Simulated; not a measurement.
# What other settings do to the phonons of Pb2C (model cell, started as cuprite)

Aim: a phonon run on Pb2C (model cell, started as cuprite) at the usual settings, then tests of other inputs against it.

Method: DFT PBEsol, scalar-relativistic, plane waves, PAW.

The structure was built from a prototype and need not be the compound's stable phase.

## Step 1: The starting structure

Symmetry: Pn-3m, No. 224, cubic system. Conventional cell: a = 5.312 Å, b = 5.312 Å, c = 5.312 Å, α = 90.00°, β = 90.00°, γ = 90.00°. Nearest to C lie 4 Pb at 2.30 Å. Nearest to Pb lie 2 C at 2.30 Å. Farther neighbours are not listed.

## Step 2: Response at finite wavevector

The cell comes from relaxations at this level that are not shown. Stability and thermal properties need the whole zone. Linear response on a 2×2×2 q mesh gives force constants as far as a supercell of that size would.

Input file input.yaml:

```yaml
crystal:
  lattice:
    - [5.3121165119, 0.0, 0.0]
    - [0.0, 5.3121165119, 0.0]
    - [0.0, 0.0, 5.3121165119]
  atoms:
    - { symbol: C, position: [0.0, 0.0, 0.0] }
    - { symbol: C, position: [0.5, 0.5, 0.5] }
    - { symbol: Pb, position: [0.25, 0.25, 0.25] }
    - { symbol: Pb, position: [0.75, 0.75, 0.25] }
    - { symbol: Pb, position: [0.75, 0.25, 0.75] }
    - { symbol: Pb, position: [0.25, 0.75, 0.75] }
kpoints:
  mp_grid: { grid: [6, 6, 6] }
hamiltonian:
  xc: pbesol
scf:
  occupations: { method: methfessel_paxton, width: 0.15 }
output:
  eigenvalues: true
phonons:
  method: dfpt
  qmesh: [2, 2, 2]
  temperatures: { t_max: 1000, t_step: 50 }
  qpath:
    path:
      - [[0.0, 0.0, 0.0], [0.0, 0.5, 0.0], [0.5, 0.5, 0.0], [0.0, 0.0, 0.0], [0.5, 0.5, 0.5], [0.0, 0.5, 0.0]]
      - [[0.5, 0.5, 0.5], [0.5, 0.5, 0.0]]
    npoints: 10
```

Launch:

```console
dft run input.yaml --threads 8 --pin off --max-ram 14336MiB --backend cpu --events-out ev --progress --plain --runs-dir out
```

Numbers of over 12 decimals in the logs are rounded to 6 here.

Log:

```text
Warning: phonons: the dynamical matrix that this run interpolates holds no multipole term above the dipole-dipole one, and a site of this crystal is no centre of inversion, so its interpolated transverse optical and acoustic branches and sound speeds can stay off near Gamma, and the density of states and the thermodynamics with them. What a run solves at a wave vector of phonons.qpoints, Gamma apart, where the deck admits one, is free of this, and under fd what a larger phonons.supercell samples
Engine: dft, aarch64-unknown-linux-gnu
Pseudopotentials: kind: paw
Pseudopotential: C, paw, valence charge 4, recommended cutoff 420 eV (normal), C.paw
Pseudopotential: Pb, paw, valence charge 14, recommended cutoff 420 eV (normal), Pb.paw
Functional definition: PBEsol
  exchange = pbesol_x
  correlation = pbesol_c
Crystal: 6 atoms, lattice volume = 149.900 Å³
Basis set: ecut = 420 eV, 2945 PW (Γ), exchange–correlation on 72×72×72 points (8 copies of the dense FFT grid, shifted against one another)
Bands: 39, of which v1, the nominal top of the filled ones, is band 32 counted from 1 (31 counted from 0)
Symmetry: 48 space group operations
k-points: 20 of 216
Non-local potential: C, projectors of the file, l = 0: 2, l = 1: 2, l = 2: 1
Non-local potential: Pb, projectors of the file, l = 0: 2, l = 1: 2, l = 2: 2, l = 3: 2
PAW form: soft (Blöchl's): semilocal exchange-correlation on the pseudo side does not see the compensation charge
PAW frozen core: C, regenerated for the run's functional, and the local potential with it (the file was generated under x = pbe(κ = 0.804, μ = 0.219515), c = pbe(β = 0.066725))
PAW frozen core: Pb, regenerated for the run's functional, and the local potential with it (the file was generated under x = pbe(κ = 0.804, μ = 0.219515), c = pbe(β = 0.066725))
PAW one-centre angular grid: C, 110 points (default); XC on 64 Gauss nodes
PAW one-centre angular grid: Pb, 590 points (default); XC on 64 Gauss nodes
Initial density: superposition of atomic densities (neutral atoms: chi_scale 0, normalization atom), corrected by the library's trained network
Initial wavefunctions: pseudopotential atomic-orbital guess
Functional: x = pbesol(κ = 0.804, μ = 0.123457), c = pbesol(β = 0.046)
SCF iter   1: F=—  HF=-47504.247954 eV  |F-HF|=—  |Δ(HF+E_count)|=         —  Δρ=1.11e-2  dr2=3.35e-1  ethr=1.77e-3  ⟨swp⟩=9.7  Hψ=3668  notcnv=0
preconditioner: auto → Resta (q_TF=auto, 2.367 Å⁻¹)  ε∞=3.7  [insulator: Δε(μ)=0.137 eV  Ē_g=14.640 eV  σ=0.150 eV  W_gap=0.59  n_scr=32 (ndim 8)  ℏωp=24.3 eV  f_vac=0.000  D(μ)=3.03/eV (n_scr^D=18)  ε∞_Penn≈3.7]
SCF iter   2: F=—  HF=-47504.187937 eV  |F-HF|=—  |Δ(HF+E_count)|=   6.00e-2  S|Δr|=    0.00e0  Δρ=3.50e-3  dr2=3.39e-2  ethr=5.24e-4  ⟨swp⟩=1.6  Hψ=979  notcnv=0
preconditioner: auto → Kerker (q_TF=auto, 2.367 Å⁻¹)  [metal: Δε(μ)=0.020 eV  Ē_g=14.636 eV  σ=0.150 eV  W_gap=0.11  n_scr=32 (ndim 8)  ℏωp=24.3 eV  f_vac=0.000  D(μ)=4.08/eV (n_scr^D=26)]
SCF iter   3: F=—  HF=-47504.182442 eV  |F-HF|=—  |Δ(HF+E_count)|=   5.50e-3  S|Δr|=    0.00e0  Δρ=6.97e-4  dr2=3.67e-4  ethr=5.30e-5  ⟨swp⟩=2.0  Hψ=919  notcnv=0
SCF iter   4: F=—  HF=-47504.182615 eV  |F-HF|=—  |Δ(HF+E_count)|=   1.73e-4  S|Δr|=    0.00e0  Δρ=2.08e-4  dr2=1.30e-4  ethr=5.73e-7  ⟨swp⟩=2.6  Hψ=1112  notcnv=0
SCF iter   5: F=—  HF=-47504.182598 eV  |F-HF|=—  |Δ(HF+E_count)|=   1.70e-5  S|Δr|=    0.00e0  Δρ=3.15e-5  dr2=1.65e-6  ethr=2.04e-7  ⟨swp⟩=2.0  Hψ=938  notcnv=0
SCF iter   6: F=—  HF=-47504.182598 eV  |F-HF|=—  |Δ(HF+E_count)|=   7.14e-7  S|Δr|=    0.00e0  Δρ=8.13e-6  dr2=1.79e-7  ethr=2.58e-9  ⟨swp⟩=2.5  Hψ=1309  notcnv=0
SCF iter   7: F=—  HF=-47504.182598 eV  |F-HF|=—  |Δ(HF+E_count)|=   1.96e-8  S|Δr|=    0.00e0  Δρ=1.82e-6  dr2=5.80e-9  ethr=2.79e-10  ⟨swp⟩=2.0  Hψ=947  notcnv=0
SCF iter   8: F=—  HF=-47504.182598 eV  |F-HF|=—  |Δ(HF+E_count)|=   1.31e-9  S|Δr|=    0.00e0  Δρ=6.50e-7  dr2=9.28e-10  ethr=9.07e-12  ⟨swp⟩=3.4  Hψ=1638  notcnv=0
SCF iter   9: F=—  HF=-47504.182598 eV  |F-HF|=—  |Δ(HF+E_count)|=  1.46e-10  S|Δr|=    0.00e0  Δρ=1.11e-7  dr2=1.83e-11  ethr=1.45e-12  ⟨swp⟩=2.0  Hψ=932  notcnv=0
SCF iter  10: F=-47504.182598 eV  HF=-47504.182598 eV  |F-HF|=0.00e0  |Δ(HF+E_count)|=  7.28e-12  S|Δr|=    0.00e0  Δρ=3.84e-8  dr2=2.29e-12  ethr=1.00e-12  ⟨swp⟩=12.8  Hψ=4506  notcnv=0
SCF 1 converged in 10 iterations: F = -47504.182598 eV  dr2 = 2.29e-12
  greatest PAW one-centre occupation: 0.979 electrons in one spin orbital (limit 2), on the Pb atom at site 5 (counted from 0), in its partial waves of l = 2
Initial density: read from a saved state, or passed on in memory by an earlier SCF of this step, an earlier step, the calling program or the single point that the run made first
iter 1 solved again at ethr=2.26e-7 eV; its pass at ethr=3.10e-3 eV (dr2=1.45e-4 eV) is discarded
SCF iter   1: F=—  HF=-47504.182598 eV  |F-HF|=—  |Δ(HF+E_count)|=         —  Δρ=2.95e-7  dr2=1.55e-10  ethr=2.26e-7  ⟨swp⟩=4.2  Hψ=6143  notcnv=0
eigensolver tolerance schedule: the retry pair's looser diagonalisation over-reported the residual by 933522.66 of it (diagonalisation noise at an unbounded share of the residual, at the tolerance the schedule requests for it); recorded, not acted on — ethr = c·dr2/N_el stays at c = 1.0e-1
preconditioner: auto → Kerker (q_TF=auto, 2.367 Å⁻¹)  [metal: Δε(μ)=0.038 eV  Ē_g=14.638 eV  σ=0.150 eV  W_gap=0.21  n_scr=32 (ndim 8)  ℏωp=24.3 eV  f_vac=0.000  D(μ)=4.43/eV (n_scr^D=26)]
SCF iter   2: F=—  HF=-47504.182598 eV  |F-HF|=—  |Δ(HF+E_count)|=   8.07e-8  S|Δr|=    0.00e0  Δρ=1.51e-7  dr2=2.96e-11  ethr=1.00e-12  ⟨swp⟩=5.0  Hψ=2597  notcnv=0
SCF iter   3: F=—  HF=-47504.182598 eV  |F-HF|=—  |Δ(HF+E_count)|=  1.46e-11  S|Δr|=    0.00e0  Δρ=1.00e-7  dr2=1.32e-11  ethr=1.00e-12  ⟨swp⟩=7.5  Hψ=2448  notcnv=0
SCF iter   4: F=-47504.182598 eV  HF=-47504.182598 eV  |F-HF|=1.46e-11  |Δ(HF+E_count)|=  7.28e-12  S|Δr|=    0.00e0  Δρ=2.63e-8  dr2=1.09e-12  ethr=1.00e-12  ⟨swp⟩=2.5  Hψ=1519  notcnv=0
SCF 2 converged in 4 iterations: F = -47504.182598 eV  dr2 = 1.09e-12
phonons: the bands overlap, so this run is a metal and interpolates without the dipole-dipole term. If the crystal is really an insulator or semiconductor, its LO-TO splitting is missing
NSCF: frozen V_eff on 20 k-points
NSCF: frozen V_eff on 68 k-points
DFPT response loops at q = (0, 0, 0) (fractional): preconditioner auto → Kerker (q_TF=auto, 2.367 Å⁻¹) (partly filled bands, converged f_vac=0.000); β = 1.00, the filter's whole step (`scf.mixing.beta` (0.50) is not read by the response loops under this deck's `scf.mixing.preconditioner`; to damp them name `kerker` or `kerker_dos`, under which they read `scf.mixing.beta`, and type it under 1.00, their step now; both keys bind the ground state too); Broyden in place of MSR1
NSCF: frozen V_eff on 224 k-points
DFPT response loops at q = (0, 0, -0.5) (fractional): mixed as the last ones told, above
NSCF: frozen V_eff on 224 k-points
DFPT response loops at q = (0, -0.5, -0.5) (fractional): mixed as the last ones told, above
NSCF: frozen V_eff on 136 k-points
DFPT response loops at q = (-0.5, -0.5, -0.5) (fractional): mixed as the last ones told, above
SCF converged after 10 iterations
Stability not checked: this state was not tested for a lower state beside it, because cold or Methfessel-Paxton smearing, or corrected tetrahedra, fill the levels in a way that the test cannot read (fill_not_monotonic; see scf.lower_state_search)
Free energy (F): -47504.182598 eV
Harris-Foulkes:  -47504.182598 eV  (|F-HF|=0.00e0)
Internal energy: -47504.173435 eV  (E = F + TS)
E sigma→0 (E₀):  -47504.180308 eV
Entropy (-TS):   -0.009163 eV (-1.527 meV/atom)
Fermi energy:    9.055357 eV
--- Per-component energies (eV) ---
  E_band       = -222.457916
  E_kinetic    = 1321.132690
  E_local      = -4666.187050  (includes V_loc(G=0)·N_el)
  E_nonlocal   = 1465.544050
  E_hartree    = 1831.174273
  E_xc         = -964.257084
  E_vxc        = -640.720960  (∫ρ·V_xc dr)
  E_paw        = -41218.684579  (= ΣΔE_a)
  E_vpaw       = -1364.575349  (= ΣTr[D̂ρ^β])
  E_aug_tail   = 0.000177  (compensation charges beyond the density's cutoff)
  E_ewald      = -5273.186580
  E_core_change = 0.290667  (= ΣΔE_core)
  E_smearing   = -0.009163  (= −TS)
  E_closure    = 0.000000  (closes the sum)
  Σ components = -47504.182598   (vs F -47504.182598, Δ=0.00e0)
--- Band table (eV; the first three rows and the last of 20) ---
  k-point 0: bands = [... 28 lower, 5.6044, 6.4786, 6.4786, 10.4548, 10.4548, 10.4548, 10.8743, 10.8743, ... 3 higher]
  k-point 1: bands = [... 28 lower, 6.4486, 6.6575, 6.9642, 9.8998, 9.8998, 10.2469, 10.2534, 11.2753, ... 3 higher]
  k-point 2: bands = [... 28 lower, 7.1825, 7.6105, 8.2036, 9.0980, 9.5106, 9.5106, 9.6376, 11.0742, ... 3 higher]
  k-point 19: bands = [... 28 lower, 6.7560, 8.7619, 8.7619, 8.7619, 10.2924, 10.2924, 10.2924, 12.5108, ... 3 higher]
--- Phonons (Γ-DFPT): 2 representative perturbations + reference (Σ response iterations 7) ---
  ASR residual: 3.105e-5 → 0.000e0 eV/Å²; symmetrization residual: 1.555e-6 eV/Å²
  ASR residual per site (eV/Å²): 2.45e-5 2.45e-5 3.10e-5 3.10e-5 3.10e-5 3.10e-5
  Γ frequencies (cm⁻¹): -101.02 -101.02 -101.02 -76.38 -76.38 -76.38 -44.56 -44.56 -44.56 -41.34 -41.34 0.00 0.00 0.00 137.79 353.23 353.23 353.23
--- Phonons (arbitrary-q DFPT): 4 irreducible q on the 2×2×2 mesh ---
  q = [0.0000, 0.0000, 0.0000] (star 1, of the zone-centre solve; hermiticity 6.70e-7, symmetrization 8.71e-13): -101.02 -101.02 -101.02 -76.38 -76.38 -76.38 -44.56 -44.56 -44.56 -41.34 -41.34 0.00 0.00 0.00 137.79 353.23 353.23 353.23
  q = [0.0000, 0.0000, -0.5000] (star 3, 4 solved perturbations in 284 linear systems a pass and spin channel, the states on 112 of 216 k-point pairs; hermiticity 7.82e-7, symmetrization 9.69e-9): -84.21 -84.21 -52.34 -52.34 -50.85 -50.85 -49.27 -49.27 29.50 29.50 61.73 61.73 95.02 95.02 308.64 308.64 407.80 407.80
  q = [0.0000, -0.5000, -0.5000] (star 3, 4 solved perturbations in 284 linear systems a pass and spin channel, the states on 112 of 216 k-point pairs; hermiticity 5.10e-7, symmetrization 4.40e-9): -278.53 -278.53 -59.00 -59.00 -45.33 -45.33 -40.52 -40.52 28.03 28.03 42.88 42.88 86.94 86.94 275.92 275.92 383.61 383.61
  q = [-0.5000, -0.5000, -0.5000] (star 1, 2 solved perturbations in 108 linear systems a pass and spin channel, the states on 68 of 216 k-point pairs; hermiticity 4.53e-7, symmetrization 6.02e-9): -92.95 -92.95 -92.95 -40.72 -40.72 -40.72 -37.37 -37.37 30.57 30.57 30.57 139.85 253.06 253.06 253.06 341.96 341.96 341.96
  sum rule: each row above includes the acoustic sum rule's correction from the zone centre's row sums; it moved no ω² by more than (0.74 cm⁻¹)²
  mesh force constants: q→R imaginary residual 3.41e-17; ASR residual 3.105e-5 → 0.000e0 eV/Å²; symmetrization residual 6.217e-15 eV/Å²
  interpolated dispersion: 62 rows × 18 modes
  density of states and harmonic sums: on the 12×12×12 q-mesh, interpolated from the force constants of a 2×2×2 supercell (no non-analytic term)
  largest difference from the sums on the solved wave vectors: F 1.77e-1 eV, S 2.32e-4 and C_V 6.76e-5 eV/K
  zero-point energy: 0.104013 eV/cell   skipped modes (ω ≤ 0): 693, of them read as no rigid motion or as one in doubt: 690 (8.098e0 modes/cell left out, lowest -278.53 cm⁻¹)   left out of the sums: 4.50e-1 of the cell's modes: C_V's classical limit lies that fraction below 3 k_B per atom; for a crystal, a wire or a layer, F and S can be off by more, and a phonons.interpolated_qmesh denser along its periods is the remedy for the sampling
```

It took 89 s on 8 threads of Arm Neoverse V2, shared host; peak memory 2 GiB; 11 min of CPU time.

In the SCF lines HF is the Harris–Foulkes energy and dr2 the Hartree energy of the density residual, in eV; the loop may stop once dr2 is under the threshold and the program's other checks hold. Hψ counts applications of the Hamiltonian.

Numbers from this step:

| Quantity | Value |
| --- | --- |
| volume per atom | 24.98 Å³ |
| gap on the k-mesh | 0 eV |
| sum-rule residual before enforcement | 3.10e-5 eV/Å² |
| lowest frequency on the path | -278.5 cm⁻¹ |
| point group | m-3m |
| highest frequency on the path or at a solved wavevector | 418.3 cm⁻¹ |
| highest optical mode at the zone centre (no LO-TO term) | 353.2 cm⁻¹ |
| lowest optical zone-centre mode | -101.0 cm⁻¹ |
| lowest mode on the q mesh (acoustic modes at Γ apart) | -278.5 cm⁻¹ |

Frequencies (cm⁻¹) solved at each irreducible wavevector; negative means imaginary. Frequencies by wavevector, by row:

| q in reciprocal lattice units | star | mode 1 | mode 2 | mode 3 | mode 4 | mode 16 | mode 17 | mode 18 |
| --- | --- | --- | --- | --- | --- | --- | --- | --- |
| 0 0 0 | 1 | -101 | -101 | -101 | -76.4 | 353.2 | 353.2 | 353.2 |
| 0 0 -0.5 | 3 | -84.2 | -84.2 | -52.3 | -52.3 | 308.6 | 407.8 | 407.8 |
| 0 -0.5 -0.5 | 3 | -278.5 | -278.5 | -59 | -59 | 275.9 | 383.6 | 383.6 |
| -0.5 -0.5 -0.5 | 1 | -93 | -93 | -93 | -40.7 | 342 | 342 | 342 |

Symmetry leaves 4 wavevectors to solve. The lowest mode among them, the acoustic zeros apart, lies at q = (0, -0.5, -0.5) and is imaginary, 278.5i cm⁻¹, so the energy falls along it.

## Step 3: Test: Gaussian smearing 0.3 eV

The change under test: Gaussian smearing 0.3 eV. Smearing changes how the states near the Fermi level or the gap screen a displacement.

input.yaml: that of step 2 with these lines changed.

```diff
@@ -17,3 +17,3 @@
 scf:
-  occupations: { method: methfessel_paxton, width: 0.15 }
+  occupations: { method: gaussian, width: 0.3 }
 output:
```

Log:

```text
[...]
Crystal: 6 atoms, lattice volume = 149.900 Å³
Basis set: ecut = 420 eV, 2945 PW (Γ), exchange–correlation on 72×72×72 points (8 copies of the dense FFT grid, shifted against one another)
Bands: 39, of which v1, the nominal top of the filled ones, is band 32 counted from 1 (31 counted from 0)
Symmetry: 48 space group operations
k-points: 20 of 216
[...]
SCF iter   1: F=—  HF=-47504.313557 eV  |F-HF|=—  |Δ(HF+E_count)|=         —  Δρ=1.03e-2  dr2=2.85e-1  ethr=1.77e-3  ⟨swp⟩=8.3  Hψ=3447  notcnv=0
[...]
SCF iter  10: F=-47504.257721 eV  HF=-47504.257721 eV  |F-HF|=2.91e-11  |Δ(HF+E_count)|=  4.37e-11  Δρ=3.98e-8  dr2=3.21e-12  ethr=1.00e-12  ⟨swp⟩=11.4  Hψ=4405  notcnv=0
SCF 1 converged in 10 iterations: F = -47504.257721 eV  dr2 = 3.21e-12
[...]
SCF iter  10: F=-47504.257721 eV  HF=-47504.257721 eV  |F-HF|=7.28e-12  |Δ(HF+E_count)|=  7.28e-12  Δρ=3.41e-10  dr2=1.68e-16  ethr=1.00e-12  ⟨swp⟩=4.0  Hψ=2377  notcnv=0
SCF 2 converged in 10 iterations: F = -47504.257721 eV  dr2 = 1.68e-16
[...]
NSCF: frozen V_eff on 20 k-points
[...]
SCF converged after 10 iterations
Free energy (F): -47504.257721 eV
[...]
Internal energy: -47504.113515 eV  (E = F + TS)
E sigma→0 (E₀):  -47504.185618 eV
Entropy (-TS):   -0.144206 eV (-24.034 meV/atom)
Fermi energy:    9.076625 eV
[...]
--- Band table (eV; the first three rows and the last of 20) ---
  k-point 0: bands = [... 28 lower, 5.6175, 6.4770, 6.4770, 10.4679, 10.4679, 10.4679, 10.8725, 10.8725, ... 3 higher]
  k-point 1: bands = [... 28 lower, 6.4615, 6.6558, 6.9629, 9.9075, 9.9075, 10.2452, 10.2667, 11.2792, ... 3 higher]
  k-point 2: bands = [... 28 lower, 7.1809, 7.6235, 8.2029, 9.0964, 9.5192, 9.5192, 9.6511, 11.0763, ... 3 higher]
  k-point 19: bands = [... 28 lower, 6.7653, 8.7686, 8.7686, 8.7686, 10.3074, 10.3074, 10.3074, 12.5154, ... 3 higher]
[...]
ASR residual: 1.378e-5 → 0.000e0 eV/Å²; symmetrization residual: 1.662e-6 eV/Å²
  ASR residual per site (eV/Å²): 6.98e-7 6.98e-7 1.38e-5 1.38e-5 1.38e-5 1.38e-5
[...]
--- Phonons (arbitrary-q DFPT): 4 irreducible q on the 2×2×2 mesh ---
[...]
interpolated dispersion: 62 rows × 18 modes
[...]
```

It took 90 s on 8 threads; peak memory 2 GiB.

This step gave:

```
sum-rule residual before enforcement                    : 1.38e-5 eV/Å²
lowest frequency on the path                            : -269.7 cm⁻¹
highest frequency on the path or at a solved wavevector : 415.1 cm⁻¹
highest optical mode at the zone centre (no LO-TO term) : 356.6 cm⁻¹
lowest optical zone-centre mode                         : -65.96 cm⁻¹
lowest mode on the q mesh (acoustic modes at Γ apart)   : -269.7 cm⁻¹
```

Frequencies (cm⁻¹) solved at each irreducible wavevector; negative means imaginary. Frequencies by wavevector, by row:

```
q in reciprocal lattice units  star  mode 1  mode 2  mode 3  mode 4  mode 16  mode 17  mode 18
                        0 0 0     1     -66     -66     -66   -45.2    356.6    356.6    356.6
                     0 0 -0.5     3   -78.6   -78.6     -49     -49    303.5    405.4    405.4
                  0 -0.5 -0.5     3  -269.7  -269.7   -56.4   -56.4    275.4      383      383
               -0.5 -0.5 -0.5     1   -84.6   -84.6   -84.6   -40.6    354.2    354.2    354.2
```

(Continued in part 2 of 2.)

[Logs are printed without paths, hosts, clocks, repeated set-up lines and the standing remarks that a program may print on its own settings, such as how far it seeks lower states.]

[Hosts, paths, dates, database ids (printed as entryN), source tags and the programs' standing remarks are cut or masked in the printed files.]
